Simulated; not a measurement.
# The gap of GeH/GeH (chair multilayer): a ladder of methods and an error budget, part 2 of 2

The study climbs from cheap functionals to G0W0 on GeH/GeH (chair multilayer) and then asks what each convergence step is worth.

Density functionals, hybrids, G0W0, plane waves, PAW. Known limits of the many-body steps: not at the basis limit; coarse mesh for a sheet; no spin-orbit coupling.

So far. Step 4 (PBE+SOC): The gap stands −0.09 eV against PBE. Step 5 (HSE06): The gap stands +0.89 eV against PBE.

## 6. G0W0, 3×3×1 mesh, 193 empty bands, screening to 28 eV, PAW set soft_1 files

G0W0 replaces the xc potential by the self-energy, built once from these orbitals. Only a window of levels is corrected, while the sums run over the empty bands that the input names. This step takes PAW set soft_1 files.

This step: G0W0 on PBE, plane waves, PAW; PAW set soft_1.

input.yaml reads:

```yaml
crystal:
  lattice:
    - [4.0468565265, 0.0, 0.0]
    - [-2.0234282633, 3.5046805574, 0.0]
    - [0.0, 0.0, 40.6]
  atoms:
    - { symbol: Ge, position: [0.3333333333, 0.6666666667, 0.4493656809] }
    - { symbol: Ge, position: [0.6666666667, 0.3333333333, 0.4312639235] }
    - { symbol: H, position: [0.3333333333, 0.6666666667, 0.4874590013] }
    - { symbol: H, position: [0.6666666667, 0.3333333333, 0.3930794254] }
    - { symbol: Ge, position: [0.3333333333, 0.6666666667, 0.5687360765] }
    - { symbol: Ge, position: [0.6666666667, 0.3333333333, 0.5506343191] }
    - { symbol: H, position: [0.3333333333, 0.6666666667, 0.6069205746] }
    - { symbol: H, position: [0.6666666667, 0.3333333333, 0.5125409987] }
  periodic: [true, true, false]
kpoints:
  mp_grid: { grid: [3, 3, 1] }
hamiltonian:
  xc: pbe
  pseudopotentials: { kind: paw, paw: { folder: soft_1 } }
scf:
  occupations: { method: fixed }
gw:
  n_empty_bands: 193
  ecut_chi: 28
  qp_bands: [v2, c2]
  qp_kpoints: band_edges
  screening: { model: contour_deformation }
```

The run is started by

```bash
$ dft run input.yaml --threads 4 --pin off --max-ram 17510MiB --backend cpu --events-out ev --progress --plain --runs-dir out
```

Numbers of over 12 decimals in the logs are rounded to 6 here.

What it wrote:

```text
[...]
Crystal: 8 atoms, lattice volume = 575.827 Å³
Basis set: ecut = 420 eV, 11295 PW (Γ)
Bands: 38, of which v1, the nominal top of the filled ones, is band 30 counted from 1 (29 counted from 0)
Symmetry: 12 space group operations
[...]
k-points: 3 of 9
[...]
0    31     -3.8591   -10.0336    -3.5703   -14.3184  0.7109    -3.0992    -3.1447  root
     0    32     -3.5808    -9.5280    -3.6067   -13.7540  0.6999    -2.9194    -2.9615  root
     1    29     -6.1045   -15.3670     2.4384   -13.0104  0.6877    -6.0230    -6.0226  root
     1    30     -6.0402   -15.4361     2.4210   -13.1151  0.6903    -5.9406    -5.9401  root
     1    31     -2.8822    -7.3573    -3.6560   -11.3789  0.7112    -2.5081    -2.5166  root
     1    32     -2.6068    -7.6907    -3.7715   -11.8757  0.6981    -2.1788    -2.1933  root
[key lines of the parts left out:]
SCF converged after 9 iterations
Free energy (F): -17241.851975 eV
Fermi energy:    -4.804689 eV
```

The job ended after 5.7 s (4 threads of AMD EPYC 9R45, shared host; peak memory 1.4 GiB).

This step gave:

```
bands summed                                 : 223
plane waves in the screening matrix          : 197
G0W0 gap on the mesh                         : 1.461 eV
k of the valence top                         : 0, 0, 0
k of the conduction bottom                   : 0, 0, 0
starting gap on the mesh                     : 0.9456 eV
least direct G0W0 gap on the computed points : 1.461 eV
```

The gap on the mesh goes from 0.95 eV to 1.46 eV, a correction of +0.52 eV. Between the two edge states, bare exchange in place of the xc potential would open the gap by 6.28 eV, and correlation takes back 5.76 eV. The start differs from the 0.97 eV found before because the density comes from another mesh.

## 7. G0W0, 3×3×1 mesh, 462 empty bands, screening to 50 eV, PAW set soft_1 files

Bands and screening cutoff are moved together, since each hides the error of the other.

input.yaml, as its differences from that of step 6:

```diff
@@ -22,5 +22,6 @@
   occupations: { method: fixed }
+  convergence: { dr2_threshold: 1.0e-10 }
 gw:
-  n_empty_bands: 193
-  ecut_chi: 28
+  n_empty_bands: 462
+  ecut_chi: 50.0
   qp_bands: [v2, c2]
```

What it wrote:

```text
[...]
Crystal: 8 atoms, lattice volume = 575.827 Å³
Basis set: ecut = 420 eV, 11295 PW (Γ)
Bands: 38, of which v1, the nominal top of the filled ones, is band 30 counted from 1 (29 counted from 0)
Symmetry: 12 space group operations
[...]
k-points: 3 of 9
[...]
SCF iter   1: F=—  HF=-17242.826510 eV  |F-HF|=—  |Δ(HF+E_count)|=         —  Δρ=2.79e-2  dr2=3.71e0  ethr=3.10e-3  ⟨swp⟩=6.0  Hψ=442  notcnv=0  defer=17
[...]
SCF iter  12: F=-17241.851975 eV  HF=-17241.851975 eV  |F-HF|=4.37e-11  |Δ(HF+E_count)|=  5.09e-11  Δρ=6.08e-8  dr2=2.33e-11  ethr=1.00e-12  ⟨swp⟩=3.0  Hψ=228  notcnv=0
SCF 1 converged in 12 iterations: F = -17241.851975 eV  dr2 = 2.33e-11
[...]
G₀W₀ screening: q 1/3
[... further progress lines ...]
[...]
SCF converged after 12 iterations
Free energy (F): -17241.851975 eV
[...]
Internal energy: -17241.851975 eV  (E = F + TS)
E sigma→0 (E₀):  -17241.851975 eV
Fermi energy:    -4.804688 eV
[...]
--- Band table (eV) ---
  k-point 0: bands = [... 26 lower, -4.8591, -4.8591, -4.8047, -4.8047, -3.8591, -3.5808, -1.0181 (-1.0181°), -0.7486, ... 4 higher]
  k-point 1: bands = [... 26 lower, -7.5250, -7.2968, -6.1045, -6.0402, -2.8822, -2.6067, -0.9986, -0.5542 (-0.5542°), ... 4 higher]
  k-point 2: bands = [... 26 lower, -8.1253, -8.0351, -7.6566, -7.6566, -1.0528, -0.8527, -0.8527, 0.0125, ... 4 higher]
  ° read free of the cell's end (the report's vacuum.weakly_bound_levels)
[...]
0    29     -4.8047   -15.9321     1.8737   -13.9368  0.6965    -4.9271    -4.9263  root
     0    30     -4.8047   -15.9321     1.8737   -13.9368  0.6965    -4.9271    -4.9263  root
     0    31     -3.8591   -10.0336    -3.7506   -14.3184  0.7053    -3.3054    -3.3249  root
     0    32     -3.5808    -9.5280    -3.7879   -13.7540  0.6946    -3.1273    -3.1426  root
     1    29     -6.1045   -15.3670     2.1543   -13.0104  0.6841    -6.3094    -6.3067  root
     1    30     -6.0402   -15.4360     2.1309   -13.1151  0.6865    -6.2323    -6.2302  root
     1    31     -2.8822    -7.3573    -3.8143   -11.3789  0.7089    -2.6721    -2.6750  root
     1    32     -2.6067    -7.6907    -3.9419   -11.8757  0.6954    -2.3591    -2.3637  root
```

Run time: 16 s. Hardware: 4 threads; peak memory 3 GiB.

This step gave:

- bands summed: 492
- plane waves in the screening matrix: 485
- q-points in the mesh: 9
- G0W0 gap on the mesh: 1.601 eV
- k of the valence top: 0, 0, 0
- k of the conduction bottom: 0, 0, 0
- starting gap on the mesh: 0.9456 eV
- Z at the valence top: 0.6965
- Z at the conduction bottom: 0.7053
- least direct G0W0 gap on the computed points: 1.601 eV

Against the run with 3×3×1 mesh, 193 empty bands, screening to 28 eV, PAW set soft_1 files, the gap moves by +0.14 eV.

Limits: finite bands, cutoff and mesh; coarse mesh for a sheet; no spin-orbit coupling. v1 is the top filled band, c1 the lowest empty one. Levels before and after the correction, in eV, zero at the valence-band top of each column:

```tsv
	conduction bottom	valence top
Kohn-Sham	0.95	0.00
G0W0	1.60	0.00
```

```tsv
	level	occupation	energy (eV)
Kohn-Sham	Γ v2-v1	2	0.000
Kohn-Sham	Γ c1	0	0.946
Kohn-Sham	Γ c2	0	1.224
G0W0	Γ v2-v1	2	0.000
G0W0	Γ c1	0	1.601
G0W0	Γ c2	0	1.784
```

The parts of the quasiparticle energy at the two band edges (eV; QP = start + Σx + Σc − Vxc):

```tsv
run	edge	start	Σx	Σc	Vxc	Z	QP
223 bands	valence top	-4.80	-15.93	2.19	-13.94	0.70	-4.61
223 bands	conduction bottom	-3.86	-10.03	-3.57	-14.32	0.71	-3.14
492 bands	valence top	-4.80	-15.93	1.87	-13.94	0.70	-4.93
492 bands	conduction bottom	-3.86	-10.03	-3.75	-14.32	0.71	-3.32
```

## 8. The ladder

Times are wall times on 4 threads of AMD EPYC 9R45, shared host, good to a factor of about two. G0W0 rows are gaps on the mesh, lowered by the amount that the mesh misses the start's edges, a rough step that assumes the same correction there.

```tsv
level	gap (eV)	least direct gap (eV)	time
PBE	0.97	0.97	2.9 s
PBE+SOC	0.87	0.87	11 s
HSE06	1.86	1.86	32 s
G0W0@PBE (193 empty bands)	1.46	-	5.7 s
G0W0@PBE (462 empty bands)	1.60	-	16 s
```

## 9. Adding up the best estimate

```tsv
term	eV	running total (eV)
G0W0 on the mesh, top rung	1.601	1.601
to the limit, by a line in one over the bands through the two top rungs	+0.116	1.717
spin-orbit change, from PBE	−0.094	1.624
```

## 10. Outcome

| Item | Value |
| --- | --- |
| PBE gap | 0.97 eV, direct |
| HSE06 | 1.86 eV |
| G0W0, top rung on the mesh | 1.60 eV |
| best estimate, G0W0@PBE with spin-orbit change | 1.62 eV |
| GW settings of the top rung | 3×3×1 mesh, 462 empty bands, screening to 50 eV, PAW set soft_1 files |
| known limits | one-shot GW, static lattice; one k mesh, untested; coarse mesh for a sheet |

What this shows: The best estimate for G0W0@PBE is 1.62 eV, direct on the mesh, against 0.87 eV at the start (both with spin-orbit coupling). The limit rests on the two highest rungs, unchecked by another pair. Among the functionals HSE06 comes nearest: +0.14 eV from the estimate without its spin-orbit term (1.72 eV). All runs took 77 s, 28 % of it in G0W0. The mesh in the plane is coarse for a sheet; gap and any exciton binding can still move on denser ones.

[Paths, hosts, dates, memory and timing lines, banners, echoed tables and standing remarks are left out of the program output.]

[Logs are printed without paths, hosts, clocks, repeated set-up lines and the standing remarks that a program may print on its own settings, such as how far it seeks lower states.]

[Runs of the session that timed out or met a known fault of the program may be left out.]

[Cells called generated may have been cut or substituted from an entry of the Crystallography Open Database or the Materials Project.]

[Hosts, paths, dates, database ids (printed as entryN), source tags and the programs' standing remarks are cut or masked in the printed files.]
